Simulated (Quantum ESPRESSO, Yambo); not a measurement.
# A GW run on InS (GaSe-type monolayer) in Yambo, with inputs changed, part 2 of 2

Aim: change inputs of a GW run on InS (GaSe-type monolayer) and see what moves.

Yambo 5.3.0; PBE and many-body steps on it, plane waves. Known limits of the many-body steps: not at the basis limit; no spin-orbit coupling.

So far. Step 2 (Base): The gap on the mesh goes from 1.65 eV to 3.20 eV, a correction of +1.55 eV. Step 3 (Damping of G): Against G0W0 in Yambo (6×6×1 mesh, 183 bands, screening to 108.8 eV, Godby-Needs plasmon pole), the gap moves by −0.0002 eV.

### Step 4. Pole fitted at another frequency

Level of this step: G0W0 on PBE, plane waves, norm-conserving pseudopotentials (Yambo).

Contents of gw7.in:

```
HF_and_locXC
gw0
dyson
ppa
em1d
rim_cut
rim_w
RandQpts= 3000000
RandGvec= 100 RL
CUTGeo= "slab z"
RandGvecW= 9 RL
EXXRLvcs= 80 Ry
VXCRLvcs= 320 Ry
Chimod= "HARTREE"
% BndsRnXp
 1 | 183 |
%
NGsBlkXp= 8 Ry
% LongDrXp
 1 | 1 | 0 |
%
% GbndRnge
 1 | 183 |
%
DysSolver= "n"
ExtendOut
PPAPntXp= 5 eV
% QPkrange
 2 | 2 | 26 | 29 |
 1 | 1 | 26 | 29 |
%
```

Started as:

```
> OMP_NUM_THREADS=1 mpirun -n 8 yambo -F gw7.in -J gw7 -C gw7 > gw7.log
```

Log:

```text
 Yambo, version 5.3.0

 [02] CORE Variables Setup
 =========================

  [... cell, symmetries and grids as in the set-up ...]

  [02.05] Energies & Occupations
  ==============================

  [X] === General ===
  [X] Electronic Temperature                        :  0.000000  0.000000 [eV K]
  [X] Bosonic    Temperature                        :  0.000000  0.000000 [eV K]
  [X] Finite Temperature mode                       : no
  [X] El. density                                   :  0.21314E+24 [cm-3]
[...]
Sc bands terminator                              : no
  Sx RL components                                 :  20647

  QP @ state[ 1 ] K range                          :  1  2
  QP @ state[ 1 ] b range                          :  26  29
  GF energies kind                                 : Perdew, Burke & Ernzerhof(X)+Perdew, Burke & Ernzerhof(C)
  GF WF`s kind                                     : Perdew, Burke & Ernzerhof(X)+Perdew, Burke & Ernzerhof(C)
  Xs energies kind                                 : Perdew, Burke & Ernzerhof(X)+Perdew, Burke & Ernzerhof(C)
  Xs WF`s kind                                     : Perdew, Burke & Ernzerhof(X)+Perdew, Burke & Ernzerhof(C)

 [14] Game Over & Game summary
```

Numbers from this step:

* G0W0 gap on the points computed: 3.101 eV
* starting gap on the mesh: 1.649 eV
* k of the valence top: 0, 0.1667, 0
* k of the conduction bottom: 0, 0, 0
* least direct G0W0 gap on the computed points: 3.198 eV

Against G0W0 in Yambo (6×6×1 mesh, 183 bands, screening to 108.8 eV, Godby-Needs plasmon pole), the gap moves by −0.100 eV.

### Step 5. Two empty bands

gw8.in, as its differences from gw7.in of step 4:

```diff
@@ -15,3 +15,3 @@
 % BndsRnXp
- 1 | 183 |
+ 1 | 29 |
 %
@@ -22,3 +22,3 @@
 % GbndRnge
- 1 | 183 |
+ 1 | 29 |
 %
@@ -26,3 +26,3 @@
 ExtendOut
-PPAPntXp= 5 eV
+PPAPntXp= 27.21138 eV
 % QPkrange
```

Started as:

```
> OMP_NUM_THREADS=1 mpirun -n 8 yambo -F gw8.in -J gw8 -C gw8 > gw8.log
```

Log:

```text
 Yambo, version 5.3.0

 [02] CORE Variables Setup
 =========================

  [... cell, symmetries and grids as in the set-up ...]

  [02.05] Energies & Occupations
  ==============================

  [X] === General ===
  [X] Electronic Temperature                        :  0.000000  0.000000 [eV K]
  [X] Bosonic    Temperature                        :  0.000000  0.000000 [eV K]
  [X] Finite Temperature mode                       : no
  [X] El. density                                   :  0.21314E+24 [cm-3]
  [X] Fermi Level                                   : -0.763718 [eV]

  [X] === Gaps and Widths ===
  [X] Conduction Band Min                           :  1.648697 [eV]
  [X] Valence Band Max                              :  0.000000 [eV]
  [X] Filled Bands                                  :  27
  [X] Empty Bands                                   :    28   363
  [X] Direct Gap                                    :  1.731743 [eV]
  [X] Direct Gap localized at k                     :  1
  [X] Indirect Gap                                  :  1.648697 [eV]
  [X] Indirect Gap between kpts                     :  2  1
  [X] Last valence band width                       :  0.897620 [eV]
  [X] 1st conduction band width                     :  1.448479 [eV]

 [03] Transferred momenta grid and indexing
 ==========================================

 IBZ Q-points                                      :   7
 BZ  Q-points                                      :   36

 K/Q-points units:
 rlu = crystal or reduced units; cc = cartesian coordinates; iku = interal k-units

 Q [1]          [rlu]:  0.000000  0.000000  0.000000
 Q [2]          [rlu]:  0.14864E-16  0.16667       0.0000
 Q [3]          [rlu]:  0.29728E-16  0.33333       0.0000
[...]
[09.02] RIM-W integrals
  =======================

  8 x (sBL volume)        :  0.032240 [a.u.]
  sBZ random points       :  3000000
  Points outside the sBZ  :  24001124
  RL volume               :  0.145081 [a.u.]
  Integrated volume       :  0.145075 [a.u.]

  [09.03] RIM integrals
  =====================

  Comparison between head Wc = W - v averages: < Wc > [au] RIM-W/RIM

   < -Wc [Q = 1] > 0.209905E-1 0.185794E-4 * < -Wc [Q = 2] > 0.003481 0.003292
   < -Wc [Q = 3] > 0.563083E-3 0.548967E-3 * < -Wc [Q = 4] > 0.157364E-3 0.153982E-3
   < -Wc [Q = 5] > 0.860047E-3 0.837973E-3 * < -Wc [Q = 6] > 0.248138E-3 0.244437E-3
   < -Wc [Q = 7] > 0.100842E-3 0.995745E-4

  Comparison between head Wc = W - v averages: < Wc > [au] RIM-W/RIM

   < -Wc [G = 1,G`=0] > 0.209905E-1 0.185794E-4 * < -Wc [G = 2,G`=0] >-0.001766 0.000000
   < -Wc [G = 3,G`=0] >-0.001766 0.000000 * < -Wc [G = 4,G`=0] >-0.142519E-5  0.00000
   < -Wc [G = 5,G`=0] >-0.142519E-5  0.00000 * < -Wc [G = 6,G`=0] > 0.157727E-3  0.00000
   < -Wc [G = 7,G`=0] > 0.157727E-3  0.00000 * < -Wc [G = 8,G`=0] >-0.364672E-4  0.00000
   < -Wc [G = 9,G`=0] >-0.364672E-4  0.00000

 [10] G0W0 (W PPA)
 =================

 [  GW  ] Bands range     :   1  29
 [GW/PPA] G damping       :  0.100000 [eV]

 QP @ state[ 1 ] K range:  1  2
 QP @ state[ 1 ] b range:  26  29

  Sc/G bands                                       :   1  29
  Sc/G damping                                     :  0.100000 ev
  Sc bands terminator                              : no
  Sx RL components                                 :  20647

  QP @ state[ 1 ] K range                          :  1  2
  QP @ state[ 1 ] b range                          :  26  29
  GF energies kind                                 : Perdew, Burke & Ernzerhof(X)+Perdew, Burke & Ernzerhof(C)
  GF WF`s kind                                     : Perdew, Burke & Ernzerhof(X)+Perdew, Burke & Ernzerhof(C)
  Xs energies kind                                 : Perdew, Burke & Ernzerhof(X)+Perdew, Burke & Ernzerhof(C)
  Xs WF`s kind                                     : Perdew, Burke & Ernzerhof(X)+Perdew, Burke & Ernzerhof(C)

 [14] Game Over & Game summary
```

The run ended normally, though the input holds a fault or crude settings.

The fault put into this input: two empty bands. It printed a gap of 4.24 eV, an artefact of the input.

### Step 6. Side by side

| run | mesh | bands | screening cutoff (eV) | DFT gap (eV) | gap on the mesh (eV) | direct (eV) |
| --- | --- | --- | --- | --- | --- | --- |
| base | 6×6×1 | 183 | 108.8 | 1.649 | 3.202 | 3.298 |
| damping of G | 6×6×1 | 183 | 108.8 | 1.649 | 3.201 | 3.298 |
| pole fitted at another frequency | 6×6×1 | 183 | 108.8 | 1.649 | 3.101 | 3.198 |

### Step 7. What came out

```json
{
  "base": "3.202 eV",
  "damping of G": "3.201 eV",
  "pole fitted at another frequency": "3.101 eV",
  "known limits": "not at the basis limit; no spin-orbit coupling"
}
```

What this shows: Damping of G: no change against base (keys changed: GDamping). Pole fitted at another frequency: −0.100 eV against base (keys changed: PPAPntXp). Bands and cutoff are finite, so the gap is not at the basis limit. The miss can reach some tenths of an eV and take either sign; the mesh is an error of its own. In the G0W0 runs levels were corrected at 2 k points alone, so a gap called «on the mesh» is the least over those, and an edge elsewhere would be missed. The many-body steps are scalar-relativistic: spin-orbit coupling is not in them.

[Paths, hosts, dates, memory and timing lines, banners, echoed tables and standing remarks are left out of the program output.]

[Logs are printed without paths, hosts, clocks, repeated set-up lines and the standing remarks that a program may print on its own settings, such as how far it seeks lower states.]

[Runs of the session that timed out or met a known fault of the program may be left out.]

[Hosts, paths, dates, database ids (printed as entryN), source tags and the programs' standing remarks are cut or masked in the printed files.]

[This study's Quantum ESPRESSO runs used version 7.5.]
